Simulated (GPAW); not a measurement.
## N K ELNES/XANES of wurtzite (AlN)₁₋ₓ(InN)ₓ at x = 0.125 from DFT

Aim: the N K edge in wurtzite (AlN)₁₋ₓ(InN)ₓ at x = 0.125, one member of a composition series.

Program: GPAW 26.7.0. Level of theory: X-ray absorption from dipole matrix elements to empty bands, plane-wave PAW PBE. Results are calculated unless marked as measured.

### 1. Set-up

The cell holds 16 atoms: 7 Al, 8 N and 1 In. Its edges and angles: a = 6.332 Å, b = 5.484 Å, c = 5.072 Å, α = 90.0°, β = 90.0°, γ = 90.0°. 16-atom wurtzite cell, 1 of 8 Al sites taken by In at random, lattice constants typed for the ends and interpolated (Vegard).

As a file:

```xyz
16
Lattice="6.3323 0.0000 0.0000 0.0000 5.4839 0.0000 0.0000 0.0000 5.0721" Properties=species:S:1:pos:R:3 pbc="T T T"
Al    0.0027    0.0074    5.0680
N     6.3282    1.8186    0.6020
Al    0.0078    1.8360    2.5621
N     6.3282    0.0048    3.1526
Al    1.6029    2.7407    0.0036
N     1.6008    4.5765    0.6223
Al    1.6038    4.5701    2.5286
N     1.5917    2.7402    3.1519
Al    3.1644    0.0087    5.0674
N     3.1709    1.8338    0.6219
In    3.1814    1.8324    2.5426
N     3.1398    0.0203    3.1514
Al    4.7509    2.7553    5.0496
N     4.7650    4.5925    0.6122
Al    4.7576    4.5587    2.5364
N     4.7430    2.7445    3.1469
```

### 2. Relaxation

Bond lengths around the absorber set the edge shape, so the atoms are relaxed before any spectrum.

relax.py reads:

```python
import numpy as np
from ase import Atoms
from ase.parallel import parprint, paropen
from gpaw import GPAW, PW, FermiDirac, Mixer, MixerDif, setup_paths
from ase.optimize import BFGS

atoms = Atoms('AlNAlNAlNAlNAlNInNAlNAlN',
    cell=[[6.33225, 0, 0],
     [0, 5.483889, 0],
     [0, 0, 5.072125]],
    scaled_positions=[[0.000434, 0.001356, 0.999187],
     [0.999368, 0.331631, 0.118687],
     [0.001231, 0.33479, 0.505134],
     [0.999354, 0.000872, 0.621551],
     [0.253125, 0.499768, 0.000707],
     [0.252797, 0.834541, 0.12269],
     [0.253281, 0.833369, 0.498528],
     [0.251361, 0.499689, 0.621418],
     [0.499722, 0.001584, 0.999067],
     [0.50076, 0.334399, 0.122619],
     [0.502414, 0.334144, 0.501289],
     [0.495837, 0.003707, 0.621309],
     [0.750275, 0.502441, 0.995568],
     [0.752494, 0.837445, 0.1207],
     [0.751334, 0.831291, 0.500059],
     [0.749029, 0.500457, 0.620429]],
    pbc=True)
atoms.calc = GPAW(legacy_gpaw=True, mode=PW(500, force_complex_dtype=True), xc='PBE', setups={},
    kpts={'size': (3, 3, 3), 'gamma': True}, occupations=FermiDirac(0.08),
    charge=0, mixer=Mixer(0.1, 5, 50), maxiter=150,
    convergence={'density': 0.0001, 'eigenstates': 1e-6}, txt='relax.txt')
steps = []
opt = BFGS(atoms, logfile='-')
opt.attach(lambda: steps.append([atoms.get_potential_energy(), float(np.linalg.norm(atoms.get_forces(), axis=1).max())]))
done = opt.run(fmax=0.05, steps=30)
out = dict(done=bool(done), steps=steps, frac=atoms.get_scaled_positions().tolist())
import json
with paropen('out.json', 'w') as f:
    json.dump(out, f)
```

Command:

```console
> OMP_NUM_THREADS=1 mpirun -n 4 gpaw python relax.py
```

Numbers of over 12 decimals in the logs are rounded to 6 here.

The program printed:

```text
Input parameters:
  convergence: {density: 0.0001,
                eigenstates: 1e-06}
  kpts: {gamma: True,
         size: (3, 3, 3)}
  maxiter: 150
  mixer: {backend: pulay,
          beta: 0.1,
          method: separate,
          nmaxold: 5,
          weight: 50}
  mode: {ecut: 500.0,
         force_complex_dtype: True,
         name: pw}
  occupations: {fixmagmom: False,
                name: fermi-dirac,
[...]
Forces in eV/Ang:
[...]
14 Al    0.00962   -0.00250   -0.01420
 15 N    -0.01698   -0.00023   -0.00074
Step     Time          Energy          fmax
BFGS:    0 02:06:10     -107.737384        5.724989
BFGS:    1 02:06:26     -109.046018        2.919522
BFGS:    2 02:06:38     -109.667387        0.963811
BFGS:    3 02:06:51     -109.766732        0.383183
[...]
BFGS:   10 02:07:52     -109.808052        0.075748
BFGS:   11 02:07:58     -109.808429        0.038744
[key lines of the parts left out:]
Converged after 4 iterations.
Dipole moment: (-0.889400, 9.146977, -8.520775) |e|*Ang
Free energy:   -109.808429
Fermi level: 7.93033
```

It took 2.2 min on 4 MPI ranks of Arm Neoverse V2, shared host; peak memory 0.29 GiB; 8.7 min of CPU time.

In 11 steps the energy fell by 2071 meV (energies extrapolated to zero smearing) and the largest force to 0.039 eV/Å. Atom 10 (N; the text counts from 1, the script from 0) is among those that moved most, by 0.24 Å.

### 3. The field without a hole

The ground state comes first: it tells whether the system has a gap, which decides how the excited electron is treated.

scf.py reads:

```python
import numpy as np
from ase import Atoms
from ase.parallel import parprint, paropen
from gpaw import GPAW, PW, FermiDirac, Mixer, MixerDif, setup_paths
from gpaw.test import gen
setup_paths.insert(0, '.')
gen('N', name='nch1s', xcname='PBE', corehole=(1, 0, 0), write_xml=True)
from gpaw.mpi import world
world.barrier()

atoms = Atoms('AlNAlNAlNAlNAlNInNAlNAlN',
    cell=[[6.33225, 0, 0],
     [0, 5.483889, 0],
     [0, 0, 5.072125]],
    scaled_positions=[[0.0007907, 0.0034064, 0.0026789],
     [0.0008834, 0.3330582, 0.1248313],
     [0.0007892, 0.3350632, 0.5007887],
     [0.0006643, 0.0087448, 0.6238095],
     [0.2445299, 0.5046532, 0.9997238],
     [0.248423, 0.8353209, 0.1243089],
     [0.2432533, 0.8343263, 0.50204],
     [0.2266422, 0.5155417, 0.6289263],
     [0.5007531, 0.9909892, 0.9998758],
     [0.5009705, 0.3335161, 0.0761148],
     [0.5008653, 0.3331374, 0.5028111],
     [0.5006954, 0.962597, 0.6272664],
     [0.7573294, 0.5047296, 0.9996716],
     [0.7531289, 0.8353355, 0.124255],
     [0.7580118, 0.8344584, 0.5019896],
     [0.7750177, 0.5156395, 0.628869]],
    pbc=True)
atoms.calc = calc = GPAW(legacy_gpaw=True, mode=PW(500, force_complex_dtype=True), xc='PBE', setups={1: 'nch1s'},
    kpts={'size': (4, 5, 5), 'gamma': True}, occupations=FermiDirac(0.05),
    charge=0, mixer=Mixer(0.1, 5, 50), maxiter=150,
    convergence={'density': 0.0001, 'eigenstates': 1e-6}, txt='scf.txt')
energy = atoms.get_potential_energy() + calc.get_reference_energy()
ef = calc.get_fermi_level()
out = dict(energy=energy, fermi=ef, forces=atoms.get_forces().tolist())
parprint(f'all-electron energy {energy:.4f} eV, Fermi level {ef:.4f} eV')
ev = np.array([[calc.get_eigenvalues(k, s) for k in range(len(calc.get_ibz_k_points()))] for s in range(calc.get_number_of_spins())])
out['homo'], out['lumo'], out['counts'] = ev[ev < ef].max(), ev[ev > ef].min(), sorted(set((ev < ef).sum((0, 2)).tolist()))
out['filled'] = (ev[:, 0] < ef).sum(1).tolist()
import json
with paropen('out.json', 'w') as f:
    json.dump(out, f)
```

Command:

```console
> OMP_NUM_THREADS=1 mpirun -n 4 gpaw python scf.py
```

The program printed:

```text
Input parameters:
  convergence: {density: 0.0001,
                eigenstates: 1e-06}
  kpts: {gamma: True,
         size: (4, 5, 5)}
  maxiter: 150
  mixer: {backend: pulay,
          beta: 0.1,
          method: separate,
          nmaxold: 5,
          weight: 50}
  mode: {ecut: 500.0,
         force_complex_dtype: True,
         name: pw}
  occupations: {fixmagmom: False,
                name: fermi-dirac,
                width: 0.05}
  setups: {1: nch1s}
  xc: PBE

Initialize ...

[... PAW data sets ...]

Reference energy: -218053.154641  # eV

Spin-paired calculation

[... convergence settings ...]
Symmetries present (total): 1
  [... symmetry matrices ...]

100 k-points: 4 x 5 x 5 Monkhorst-Pack grid + [1/8,0.000000,0.000000]
51 k-points in the irreducible part of the Brillouin zone
       k-points in crystal coordinates                weights
   0:     0.00000000    0.00000000    0.00000000          1/100
   1:     0.00000000    0.00000000    0.20000000          2/100
   2:     0.00000000    0.00000000    0.40000000          2/100
   3:     0.00000000    0.20000000   -0.40000000          2/100
   4:     0.00000000    0.20000000   -0.20000000          2/100
   5:     0.00000000    0.20000000    0.00000000          2/100
   6:     0.00000000    0.20000000    0.20000000          2/100
   7:     0.00000000    0.20000000    0.40000000          2/100
   8:     0.00000000    0.40000000   -0.40000000          2/100
   9:     0.00000000    0.40000000   -0.20000000          2/100
          ...
  50:     0.50000000    0.40000000    0.40000000          2/100

Wave functions: Plane wave expansion
  Cutoff energy: 500.000 eV
  Number of coefficients (min, max): 4439, 4489
  Pulay-stress correction: 0.000000 eV/Ang^3 (de/decut=0.000000)
  Using FFTW library
  Wavefunction extrapolation:
    Improved wavefunction reuse through dual PAW basis

Occupation numbers: Fermi-Dirac:
  width: 0.0500  # eV

Eigensolver
   Davidson(niter=2)

Densities:
  Coarse grid: 35*30*27 grid
  Fine grid: 70*60*54 grid
  Total Charge: 0.000000

Density mixing:
  Method: separate
  Backend: pulay
  Linear mixing parameter: 0.1
  old densities: 5
  Width of damping distribution: 1.1
  Damping of long wavelength oscillations: 50

[... Hamiltonian set-up ...]
Number of atoms: 16
Number of atomic orbitals: 69
Number of bands in calculation: 49
Number of valence electrons: 74
Bands to converge: occupied

... initialized

Initializing position-dependent things.

Density initialized from atomic densities
Creating initial wave functions:
  49 bands from LCAO basis set

    .-------Al------.
   /| Al       Al   |
  / |       N       |
 *  |  Al       Al  |
 |  | N        N    |
 NAl|     In        |
 |  .--N--------N---.
 |N/               /
 |/       N       /
 Al--------------*

Atomic positions and initial magnetic moments

Positions:
   0 Al     0.005007    0.018680    0.013588    ( 0.0000,  0.0000,  0.0000)
   1 N      0.005594    1.826454    0.633160    ( 0.0000,  0.0000,  0.0000)
   2 Al     0.004997    1.837449    2.540063    ( 0.0000,  0.0000,  0.0000)
   3 N      0.004207    0.047956    3.164040    ( 0.0000,  0.0000,  0.0000)
   4 Al     1.548424    2.767462    5.070724    ( 0.0000,  0.0000,  0.0000)
   5 N      1.573077    4.580807    0.630510    ( 0.0000,  0.0000,  0.0000)
   6 Al     1.540341    4.575353    2.546410    ( 0.0000,  0.0000,  0.0000)
[...]
13 N      4.769000    4.580887    0.630237    ( 0.0000,  0.0000,  0.0000)
  14 Al     4.799920    4.576077    2.546154    ( 0.0000,  0.0000,  0.0000)
  15 N      4.907606    2.827710    3.189702    ( 0.0000,  0.0000,  0.0000)

Unit cell:
           periodic     x           y           z      points  spacing
  1. axis:    yes    6.332250    0.000000    0.000000    35     0.1809
  2. axis:    yes    0.000000    5.483889    0.000000    30     0.1828
  3. axis:    yes    0.000000    0.000000    5.072125    27     0.1879

  Lengths:   6.332250   5.483889   5.072125
  Angles:   90.000000  90.000000  90.000000

Effective grid spacing dv^(1/3) = 0.1838

iter:   1  -124.965439
iter:   2  -117.541585   -1.10  -0.62
iter:   3  -109.733495   -0.47  -0.73
iter:   4  -109.932666   -1.30  -1.13
iter:   5  -109.828082   -2.33  -1.46
iter:   6  -109.823130   -3.21  -2.15
iter:   7  -109.823063c  -3.90  -2.40
iter:   8  -109.823862c  -3.86  -2.67
iter:   9  -109.822578c  -4.24  -2.78
iter:  10  -109.822497c  -5.08  -3.09
iter:  11  -109.822454c  -6.08c -3.26
iter:  12  -109.822421c  -6.09c -3.34
iter:  13  -109.822434c  -6.10c -3.39
iter:  14  -109.822444c  -6.57c -3.53
iter:  15  -109.822454c  -6.45c -3.59
iter:  16  -109.822452c  -7.29c -3.91
iter:  17  -109.822451c  -7.13c -4.10c

Converged after 17 iterations.

Dipole moment: (-0.889080, 9.148537, -8.522730) |e|*Ang

Energy contributions relative to reference atoms: (reference = -218053.154641)

Kinetic:       +121.559236
Potential:      -98.672695
External:        +0.000000
XC:            -132.234242
Entropy (-ST):   -0.000000
Local:           -0.474750
SIC:             +0.000000
--------------------------
Free energy:   -109.822451
Extrapolated:  -109.822451

Showing only first 2 kpts
 Kpt  Band  Eigenvalues  Occupancy
  0    35      6.22245    2.00000
  0    36      6.33302    2.00000
  0    37      9.43657    0.00000
  0    38     11.75447    0.00000

  1    35      6.07729    2.00000
  1    36      6.27651    2.00000
  1    37     10.04428    0.00000
  1    38     11.30843    0.00000

Fermi level: 7.51084

Gap: 3.104 eV
Transition (v -> c):
  (s=0, k=0, n=36, [0.00, 0.00, 0.00]) -> (s=0, k=0, n=37, [0.00, 0.00, 0.00])
No difference between direct/indirect transitions

Forces in eV/Ang:
  0 Al   -0.00231   -0.00668    0.01304
  1 N    -0.00026    0.00846    0.01101
  2 Al    0.00321   -0.00069    0.00676
  3 N     0.00208    0.00766   -0.02196
  4 Al   -0.00015    0.01122    0.00021
  5 N     0.02011   -0.00180    0.01360
  6 Al    0.00903    0.00961   -0.01421
[...]
13 N    -0.01949    0.00076    0.01651
 14 Al    0.00680   -0.00162   -0.01444
 15 N    -0.01152   -0.00633   -0.00274
Scalar-relativistic atomic PBE calculation for N (Nitrogen, Z=7)
Core hole in 1s state (1s occupation: 2.0)
300 radial gridpoints.
|------------------------------------------------|
|------------------------------------------------|
[... the atom generator's iteration count ...]

Energy contributions:
-------------------------
Kinetic:      +54.339986
XC:            -6.566540
Potential:   -102.225710
-------------------------
Total:        -54.452265

state      eigenvalue         ekin         rmax
-----------------------------------------------
1s^2.0 :   -14.137683    22.057244        0.148
2s^2.0 :    -0.682897     2.376541        1.013
2p^3.0 :    -0.260504     1.824138        0.974
-----------------------------------------------
(units: Bohr and Hartree)

Generating PAW setup
Kinetic energy of the core from tauc = 44.141722
Cutoffs:
rc(s)=1.140
rc(p)=1.000
rc(d)=1.090
rc(vbar)=1.120
rc(comp)=1.090
rc(nct)=1.140

Kinetic energy of the core states: 44.114489
Charge: 0.0
Core electrons: 2.0
Valence electrons: 5.0
Pseudo-core charge: 0.012446
Shape function alpha=8.417
Pseudo-electron charge 5.019651
state    eigenvalue         norm
--------------------------------
2s(2) :    -0.682897     1.073459
*s    :     0.317103
2p(3) :    -0.260504     0.953429
*p    :     0.739496
*d    :     0.000000
--------------------------------

Diagonalizing with gridspacing h=0.050

state   all-electron     PAW
-------------------------------
2s:      -0.682897    -0.683965
2p:      -0.260504    -0.262602
*d:                    0.047814
*f:                    0.075943
-------------------------------
all-electron energy -218162.9771 eV, Fermi level 7.5108 eV
```

Wall time 72 s (4 MPI ranks); peak memory 0.35 GiB.

The mesh shows a gap of 3.10 eV. The excited electron is kept all the same, so that all members of the series, with or without a gap, are treated alike.

### 4. Reference energy of the cell

The photon energy needs a difference of total energies, so the cell and mesh of the coming hole run are first run without a hole.

Changes to scf.py since step 3:

```diff
@@ -32,3 +32,3 @@
 atoms.calc = calc = GPAW(legacy_gpaw=True, mode=PW(500, force_complex_dtype=True), xc='PBE', setups={1: 'nch1s'},
-    kpts={'size': (4, 5, 5), 'gamma': True}, occupations=FermiDirac(0.05),
+    kpts={'size': (3, 3, 3), 'gamma': True}, occupations=FermiDirac(0.02),
     charge=0, mixer=Mixer(0.1, 5, 50), maxiter=150,
```

The program printed:

```text
Input parameters:
  convergence: {density: 0.0001,
                eigenstates: 1e-06}
  kpts: {gamma: True,
         size: (3, 3, 3)}
  maxiter: 150
  mixer: {backend: pulay,
          beta: 0.1,
          method: separate,
          nmaxold: 5,
          weight: 50}
  mode: {ecut: 500.0,
         force_complex_dtype: True,
         name: pw}
  occupations: {fixmagmom: False,
                name: fermi-dirac,
[...]
2s(2) :    -0.682897     1.073459
*s    :     0.317103
2p(3) :    -0.260504     0.953429
*p    :     0.739496
*d    :     0.000000
--------------------------------

Diagonalizing with gridspacing h=0.050

state   all-electron     PAW
-------------------------------
2s:      -0.682897    -0.683965
2p:      -0.260504    -0.262602
*d:                    0.047814
*f:                    0.075943
-------------------------------
all-electron energy -218162.9630 eV, Fermi level 7.0445 eV
[key lines of the parts left out:]
Converged after 16 iterations.
Dipole moment: (-0.889089, 9.147364, -8.521244) |e|*Ang
Free energy:   -109.808336
Fermi level: 7.04449
```

Elapsed: 24 s, on 4 MPI ranks; peak memory 0.28 GiB; 97 s of CPU time.

Reference energy: -218162.963 eV with the cores included.

[end of part 1 of 3]

[Banner, clock and machine lines of the logs are left out without a mark of their own.]

[Logs are printed without paths, hosts, clocks, repeated set-up lines and the standing remarks that a program may print on its own settings, such as how far it seeks lower states.]

[Hosts, paths, dates, database ids (printed as entryN), source tags and the programs' standing remarks are cut or masked in the printed files.]

[Lists of maxima count a maximum above −3 eV only where it reaches 4 % of the highest in the window and stands out from its surroundings by 2 % of it (1.5 % where it reaches 55 %); shoulders and weaker maxima are passed over, and of the rest the first, up to two pre-edge ones and the few strongest are named.]
